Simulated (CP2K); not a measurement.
# NEXAFS of formamide from linear-response TDDFT

Where do the core excitations of formamide lie (C K and O K edges), and which settings decide that?

Method: linear-response TDDFT with core-valence separation, all-electron GAPW, in CP2K 2026.2.

Most raw output is cut from this account.

### 1. Starting point

Bond lengths: N1–C2 1.359 Å, C2–O3 1.221 Å, N1–H4 1.012 Å, N1–H5 1.010 Å, C2–H6 1.102 Å. Angles: N1–C2–O3 123.3°, N1–C2–H6 113.1°, O3–C2–H6 123.7°, C2–N1–H4 118.1°, C2–N1–H5 122.7°, H4–N1–H5 119.2°.

### 2. Relaxing the start structure

The start structure is a rough guess, built from the bonding pattern.

run.inp

```
&GLOBAL
  PROJECT mol
  RUN_TYPE GEO_OPT
  PRINT_LEVEL LOW
  PREFERRED_DIAG_LIBRARY SCALAPACK
&END GLOBAL
&MOTION
  &GEO_OPT
    OPTIMIZER BFGS
    MAX_ITER 60
    MAX_FORCE 6.0E-4
    MAX_DR 6.0E-3
    RMS_DR 3.0E-3
  &END GEO_OPT
&END MOTION
&FORCE_EVAL
  &DFT
    BASIS_SET_FILE_NAME BASIS_MOLOPT_UZH
    POTENTIAL_FILE_NAME POTENTIAL_UZH
    CHARGE 0
    &MGRID
      CUTOFF 320
      REL_CUTOFF 40
    &END MGRID
    &SCF
      EPS_SCF 1.0E-6
      MAX_SCF 60
    &END SCF
    &XC
      &XC_FUNCTIONAL PBE
      &END XC_FUNCTIONAL
    &END XC
  &END DFT
  &SUBSYS
    &CELL
      ABC 10 10 10
      PERIODIC XYZ
    &END CELL
    &TOPOLOGY
      &CENTER_COORDINATES
      &END CENTER_COORDINATES
    &END TOPOLOGY
    &COORD
      N    -0.686500   -0.050200    0.078300
      C     0.658600    0.064500   -0.075800
      O     1.412100   -0.895100   -0.117400
      H    -1.078800   -0.978900    0.162400
      H    -1.301700    0.749700    0.111500
      H     0.996300    1.110100   -0.159000
    &END COORD
    &KIND N
      BASIS_SET TZV2P-MOLOPT-PBE-GTH-q5
      POTENTIAL GTH-PBE-q5
    &END KIND
    &KIND C
      BASIS_SET TZV2P-MOLOPT-PBE-GTH-q4
      POTENTIAL GTH-PBE-q4
    &END KIND
    &KIND O
      BASIS_SET TZV2P-MOLOPT-PBE-GTH-q6
      POTENTIAL GTH-PBE-q6
    &END KIND
    &KIND H
      BASIS_SET TZV2P-MOLOPT-PBE-GTH-q1
      POTENTIAL GTH-PBE-q1
    &END KIND
  &END SUBSYS
&END FORCE_EVAL
```

Launch:

```bash
OMP_NUM_THREADS=2 cp2k.psmp -i run.inp -o run.out
```

The job ended after 50 s (2 threads of Arm Neoverse V1, shared host; peak memory 0.58 GiB).

The optimisation converged. Bond lengths (Å): N1–C2 1.365, C2–O3 1.228, N–H 1.013 to 1.015, C–H 1.113.

### 3. C K edge, PBEh(45%), aug-cc-pVTZ

One atom of each bonding pattern is excited: C2 (bonded to N, O and H).

run.inp

```
&GLOBAL
  PROJECT mol
  RUN_TYPE ENERGY
  PRINT_LEVEL LOW
  PREFERRED_DIAG_LIBRARY SCALAPACK
&END GLOBAL
&FORCE_EVAL
  &DFT
    BASIS_SET_FILE_NAME EMSL_BASIS_SETS
    POTENTIAL_FILE_NAME POTENTIAL
    AUTO_BASIS RI_XAS MEDIUM
    CHARGE 0
    &MGRID
      CUTOFF 300
      REL_CUTOFF 50
      NGRIDS 5
    &END MGRID
    &QS
      METHOD GAPW
    &END QS
    &POISSON
      PERIODIC NONE
      PSOLVER WAVELET
    &END POISSON
    &SCF
      SCF_GUESS ATOMIC
      EPS_SCF 1.0E-07
      MAX_SCF 60
    &END SCF
    &XC
      &XC_FUNCTIONAL
        &HYB_GGA_XC_PBEH
          _BETA 0.45
        &END HYB_GGA_XC_PBEH
      &END XC_FUNCTIONAL
      &HF
        FRACTION 0.45
        &MEMORY
          MAX_MEMORY 3000
        &END MEMORY
      &END HF
    &END XC
    &XAS_TDP
      &DONOR_STATES
        DEFINE_EXCITED BY_INDEX
        ATOM_LIST 2
        STATE_TYPES 1s
        N_SEARCH 3
        LOCALIZE
      &END DONOR_STATES
      TAMM_DANCOFF T
      N_EXCITED 30
      GRID C 150 200
      &KERNEL
        RI_REGION 3
        &XC_FUNCTIONAL
          &HYB_GGA_XC_PBEH
            _BETA 0.45
          &END HYB_GGA_XC_PBEH
        &END XC_FUNCTIONAL
        &EXACT_EXCHANGE
          FRACTION 0.45
        &END EXACT_EXCHANGE
      &END KERNEL
    &END XAS_TDP
    &LOCALIZE
    &END LOCALIZE
  &END DFT
  &SUBSYS
    &CELL
      ABC 11 11 11
      PERIODIC NONE
    &END CELL
    &TOPOLOGY
      &CENTER_COORDINATES
      &END CENTER_COORDINATES
    &END TOPOLOGY
    &COORD
      N    -0.690792   -0.059231    0.083151
      C     0.660126    0.057792   -0.071251
      O     1.443519   -0.887192   -0.101784
      H    -1.104081   -0.983080    0.166360
      H    -1.294751    0.753936    0.090740
      H     0.985980    1.117775   -0.167216
    &END COORD
    &KIND N
      BASIS_SET aug-cc-pVTZ
      POTENTIAL ALL
    &END KIND
    &KIND C
      BASIS_SET aug-cc-pVTZ
      POTENTIAL ALL
    &END KIND
    &KIND O
      BASIS_SET aug-cc-pVTZ
      POTENTIAL ALL
    &END KIND
    &KIND H
      BASIS_SET aug-cc-pVTZ
      POTENTIAL ALL
    &END KIND
  &END SUBSYS
&END FORCE_EVAL
```

Elapsed: 64 s, on 2 threads; peak memory 2.3 GiB.

207 basis functions. The leading line of an atom is its first one with 35 % of the strongest within 2.5 eV of its lowest line over the strength cut. The first lines with a strength over 0.0015, states within 0.01 eV together:

```tsv
atom	energy (eV)	states	strength, one atom
C2 (bonded to N, O and H)	282.78	1	0.0755
	286.40	1	0.0148
	287.13	1	0.0039
	288.18	1	0.0030
	288.60	1	0.0025
	288.98	1	0.0029
	289.18	1	0.0068
```

On this uncorrected scale the thresholds (GW2X ionisation energy less its shift, from the run below) lie at C2 288.8 eV; lines above them are discretised continuum.

Broadened with Gaussians of full width 0.5 eV, alike atoms added (oscillator strength per eV; rows of zeros left out):

```tsv
E (eV)	sum
282.25	0.006
282.50	0.059
282.75	0.139
283.00	0.083
283.25	0.013
286.00	0.005
286.25	0.022
286.50	0.025
286.75	0.009
287.00	0.007
287.25	0.006
287.50	0.002
287.75	0.002
288.00	0.005
288.25	0.007
288.50	0.007
288.75	0.008
289.00	0.015
289.25	0.019
289.50	0.016
289.75	0.010
290.00	0.004
290.25	0.001
290.50	0.001
290.75	0.006
291.00	0.013
291.25	0.017
291.50	0.012
291.75	0.015
292.00	0.044
292.25	0.062
292.50	0.033
292.75	0.012
293.00	0.011
293.25	0.007
293.50	0.003
293.75	0.007
294.00	0.011
294.25	0.017
294.50	0.029
294.75	0.018
295.00	0.008
295.25	0.014
295.50	0.013
295.75	0.019
296.00	0.025
296.25	0.014
```

### 4. GW2X correction, C K edge

Changed: GW2X switched on. The orbitals of the earlier run with this functional and basis are copied in, so most of the SCF is skipped.

run.inp: that of step 3 with these lines changed.

```diff
@@ -25,3 +25,3 @@
     &SCF
-      SCF_GUESS ATOMIC
+      SCF_GUESS RESTART
       EPS_SCF 1.0E-07
@@ -64,2 +64,4 @@
       &END KERNEL
+      &GW2X
+      &END GW2X
     &END XAS_TDP
```

Elapsed: 29 s, on 2 threads; peak memory 2.5 GiB; 50 s of CPU time.

The closing ENERGY line (-168.992 Ha) differs from the SCF total energy (-169.776 Ha); it is printed after the GW2X step and isn't used here.

Against PBEh(45%) in aug-cc-pVTZ, the leading line moves by +5.76 eV, to 288.54 eV.

```tsv
atom	GW2X shift (eV)	core ionisation energy (eV)	leading line (eV)	term value (eV)
C2	5.76	294.58	288.54	6.04
```

### 5. O K edge, PBEh(45%), aug-cc-pVTZ

One atom of each bonding pattern is excited: O3 (bonded to C).

run.inp: that of step 4 with these lines changed.

```diff
@@ -45,3 +45,3 @@
         DEFINE_EXCITED BY_INDEX
-        ATOM_LIST 2
+        ATOM_LIST 3
         STATE_TYPES 1s
@@ -52,3 +52,3 @@
       N_EXCITED 30
-      GRID C 150 200
+      GRID O 150 200
       &KERNEL
@@ -64,4 +64,2 @@
       &END KERNEL
-      &GW2X
-      &END GW2X
     &END XAS_TDP
```

Elapsed: 26 s, on 2 threads; peak memory 2.2 GiB; 44 s of CPU time.

207 basis functions. The leading line of an atom is its first one with 35 % of the strongest within 2.5 eV of its lowest line over the strength cut. The first lines with a strength over 0.0015, states within 0.01 eV together:

```tsv
atom	energy (eV)	states	strength, one atom
O3 (bonded to C)	526.96	1	0.0395
	530.19	1	0.0027
	531.95	1	0.0035
	532.31	1	0.0026
	533.04	1	0.0054
	533.75	1	0.0034
	533.86	1	0.0051
```

On this uncorrected scale the thresholds (GW2X ionisation energy less its shift, from the run below) lie at O3 532.0 eV; lines above them are discretised continuum.

Broadened with Gaussians of full width 0.5 eV, alike atoms added (oscillator strength per eV; rows of zeros left out):

```tsv
E (eV)	sum
526.50	0.007
526.75	0.045
527.00	0.073
527.25	0.030
527.50	0.003
529.75	0.001
530.00	0.003
530.25	0.005
530.50	0.002
530.75	0.001
531.00	0.001
531.25	0.001
531.50	0.001
531.75	0.005
532.00	0.008
532.25	0.007
532.50	0.004
532.75	0.005
533.00	0.012
533.25	0.009
533.50	0.008
533.75	0.016
534.00	0.017
534.25	0.017
534.50	0.011
534.75	0.004
535.00	0.006
535.25	0.005
535.50	0.003
535.75	0.004
536.00	0.006
536.25	0.008
536.50	0.015
536.75	0.012
537.00	0.008
537.25	0.011
537.50	0.006
537.75	0.001
538.00	0.002
538.25	0.009
538.50	0.018
538.75	0.016
539.00	0.011
539.25	0.020
539.50	0.019
539.75	0.009
```

### 6. GW2X correction, O K edge

Changed: GW2X switched on. The orbitals of the earlier run with this functional and basis are copied in, so most of the SCF is skipped.

run.inp: that of step 5 with these lines changed.

```diff
@@ -64,2 +64,4 @@
       &END KERNEL
+      &GW2X
+      &END GW2X
     &END XAS_TDP
```

Elapsed: 29 s, on 2 threads; peak memory 2.5 GiB; 48 s of CPU time.

The closing ENERGY line (-168.992 Ha) differs from the SCF total energy (-169.776 Ha); it is printed after the GW2X step and isn't used here.

Against PBEh(45%) in aug-cc-pVTZ, the leading line moves by +3.05 eV, to 530.01 eV.

```tsv
atom	GW2X shift (eV)	core ionisation energy (eV)	leading line (eV)	term value (eV)
O3	3.05	535.06	530.01	5.05
```

### 7. Another functional, C K edge

Changed: functional from PBEh(45%) to PBE0.

run.inp: that of step 3 with these lines changed.

```diff
@@ -32,3 +32,2 @@
         &HYB_GGA_XC_PBEH
-          _BETA 0.45
         &END HYB_GGA_XC_PBEH
@@ -36,3 +35,3 @@
       &HF
-        FRACTION 0.45
+        FRACTION 0.25
         &MEMORY
@@ -57,3 +56,2 @@
           &HYB_GGA_XC_PBEH
-            _BETA 0.45
           &END HYB_GGA_XC_PBEH
@@ -61,3 +59,3 @@
         &EXACT_EXCHANGE
-          FRACTION 0.45
+          FRACTION 0.25
         &END EXACT_EXCHANGE
```

Elapsed: 68 s, on 2 threads; peak memory 2.3 GiB.

Against PBEh(45%) in aug-cc-pVTZ, the leading line moves by -4.95 eV, to 277.83 eV; the strength of C2's goes from 0.0755 to 0.0599. The next line of C2 over the strength cut lies 1.84 eV higher, against 3.62.

### 8. Another functional, O K edge

Changed: functional from PBEh(45%) to PBE.

run.inp: that of step 5 with these lines changed.

```diff
@@ -25,3 +25,3 @@
     &SCF
-      SCF_GUESS RESTART
+      SCF_GUESS ATOMIC
       EPS_SCF 1.0E-07
@@ -31,12 +31,5 @@
       &XC_FUNCTIONAL
-        &HYB_GGA_XC_PBEH
-          _BETA 0.45
-        &END HYB_GGA_XC_PBEH
+        &PBE
+        &END PBE
       &END XC_FUNCTIONAL
-      &HF
-        FRACTION 0.45
-        &MEMORY
-          MAX_MEMORY 3000
-        &END MEMORY
-      &END HF
     &END XC
@@ -56,9 +49,5 @@
         &XC_FUNCTIONAL
-          &HYB_GGA_XC_PBEH
-            _BETA 0.45
-          &END HYB_GGA_XC_PBEH
+          &PBE
+          &END PBE
         &END XC_FUNCTIONAL
-        &EXACT_EXCHANGE
-          FRACTION 0.45
-        &END EXACT_EXCHANGE
       &END KERNEL
```

Wall time 25 s (2 threads); peak memory 1 GiB; 42 s of CPU time.

For O3 the rule picks another line of the list in the two runs, so no shift is given.

### 9. Another basis, C K edge

Changed: basis from aug-cc-pVTZ to 6-311G**.

run.inp: that of step 3 with these lines changed.

```diff
@@ -86,3 +86,3 @@
     &KIND N
-      BASIS_SET aug-cc-pVTZ
+      BASIS_SET 6-311G**
       POTENTIAL ALL
@@ -90,3 +90,3 @@
     &KIND C
-      BASIS_SET aug-cc-pVTZ
+      BASIS_SET 6-311G**
       POTENTIAL ALL
@@ -94,3 +94,3 @@
     &KIND O
-      BASIS_SET aug-cc-pVTZ
+      BASIS_SET 6-311G**
       POTENTIAL ALL
@@ -98,3 +98,3 @@
     &KIND H
-      BASIS_SET aug-cc-pVTZ
+      BASIS_SET 6-311G**
       POTENTIAL ALL
```

It took 20 s on 2 threads; peak memory 1 GiB; 32 s of CPU time.

Against PBEh(45%) in aug-cc-pVTZ, the leading line moves by +0.16 eV, to 282.94 eV. The next line of C2 over the strength cut lies 4.03 eV higher, against 3.62.

```tsv
atom	energy (eV)	states	strength, one atom
C2 (bonded to N, O and H)	282.94	1	0.0757
	286.97	1	0.0262
	287.98	1	0.0041
	291.08	1	0.0049
```

### 10. Another basis, O K edge

Changed: basis from aug-cc-pVTZ to pc-2.

run.inp: that of step 5 with these lines changed.

```diff
@@ -25,3 +25,3 @@
     &SCF
-      SCF_GUESS RESTART
+      SCF_GUESS ATOMIC
       EPS_SCF 1.0E-07
@@ -86,3 +86,3 @@
     &KIND N
-      BASIS_SET aug-cc-pVTZ
+      BASIS_SET pc-2
       POTENTIAL ALL
@@ -90,3 +90,3 @@
     &KIND C
-      BASIS_SET aug-cc-pVTZ
+      BASIS_SET pc-2
       POTENTIAL ALL
@@ -94,3 +94,3 @@
     &KIND O
-      BASIS_SET aug-cc-pVTZ
+      BASIS_SET pc-2
       POTENTIAL ALL
@@ -98,3 +98,3 @@
     &KIND H
-      BASIS_SET aug-cc-pVTZ
+      BASIS_SET pc-2
       POTENTIAL ALL
```

Run time: 33 s. Hardware: 2 threads; peak memory 1.2 GiB.

Against PBEh(45%) in aug-cc-pVTZ, the leading line moves by -0.20 eV, to 526.76 eV. The next line of O3 over the strength cut lies 3.79 eV higher, against 3.23.

```tsv
atom	energy (eV)	states	strength, one atom
O3 (bonded to C)	526.76	1	0.0403
	530.55	1	0.0043
	532.25	1	0.0015
	532.72	1	0.0084
```

### 11. Another basis, C K edge

Changed: basis from aug-cc-pVTZ to pc-1.

run.inp: that of step 3 with these lines changed.

```diff
@@ -86,3 +86,3 @@
     &KIND N
-      BASIS_SET aug-cc-pVTZ
+      BASIS_SET pc-1
       POTENTIAL ALL
@@ -90,3 +90,3 @@
     &KIND C
-      BASIS_SET aug-cc-pVTZ
+      BASIS_SET pc-1
       POTENTIAL ALL
@@ -94,3 +94,3 @@
     &KIND O
-      BASIS_SET aug-cc-pVTZ
+      BASIS_SET pc-1
       POTENTIAL ALL
@@ -98,3 +98,3 @@
     &KIND H
-      BASIS_SET aug-cc-pVTZ
+      BASIS_SET pc-1
       POTENTIAL ALL
```

Elapsed: 21 s, on 2 threads; peak memory 0.99 GiB; 33 s of CPU time.

Against PBEh(45%) in aug-cc-pVTZ, the leading line moves by +0.18 eV, to 282.96 eV; the strength of C2's goes from 0.0755 to 0.0794. The next line of C2 over the strength cut lies 4.11 eV higher, against 3.62.

```tsv
atom	energy (eV)	states	strength, one atom
C2 (bonded to N, O and H)	282.96	1	0.0794
	287.07	1	0.0263
	288.17	1	0.0039
	291.39	1	0.0059
```

### 12. The C K edge level by level

```tsv
level	exact exchange (%)	C2 (eV)
PBE0	25	277.83
PBEh(45%)	45	282.78
PBEh(45%) + GW2X	45	288.54
```

Leading lines.

### 13. The O K edge level by level

```tsv
level	exact exchange (%)	O3 (eV)
PBE	0	509.11*
PBEh(45%)	45	526.96
PBEh(45%) + GW2X	45	530.01
```

Leading lines; a star marks one with a weaker line over the strength cut below it.

### 14. Results

```json
{
 "C 1s ionisation energy, PBEh(45%) + GW2X": "C2 294.58 eV",
 "O 1s ionisation energy, PBEh(45%) + GW2X": "O3 535.06 eV",
 "C K edge, leading lines, PBEh(45%) + GW2X": "C2 288.54 eV",
 "O K edge, leading lines, PBEh(45%) + GW2X": "O3 530.01 eV"
}
```

**Reading.** At the C K edge the leading line of C2 moves from 277.8 eV (PBE0) to 282.8 eV (PBEh(45%)); with GW2X it lies at 288.5 eV (PBEh(45%)). Lines are vertical, at one geometry, with no vibrational structure. GW2X ionisation energies and lines can be off by 1 to 2 eV either way, and a good line position may hide errors that cancel. These values hold no scalar relativity, about 0.1 eV for C 1s. Rydberg lines, and the discretised continuum above threshold, depend on the basis and the box.

[Logs are printed without paths, hosts, clocks, repeated set-up lines and the standing remarks that a program may print on its own settings, such as how far it seeks lower states.]

[Hosts, paths, dates, database ids (printed as entryN), source tags and the programs' standing remarks are cut or masked in the printed files.]
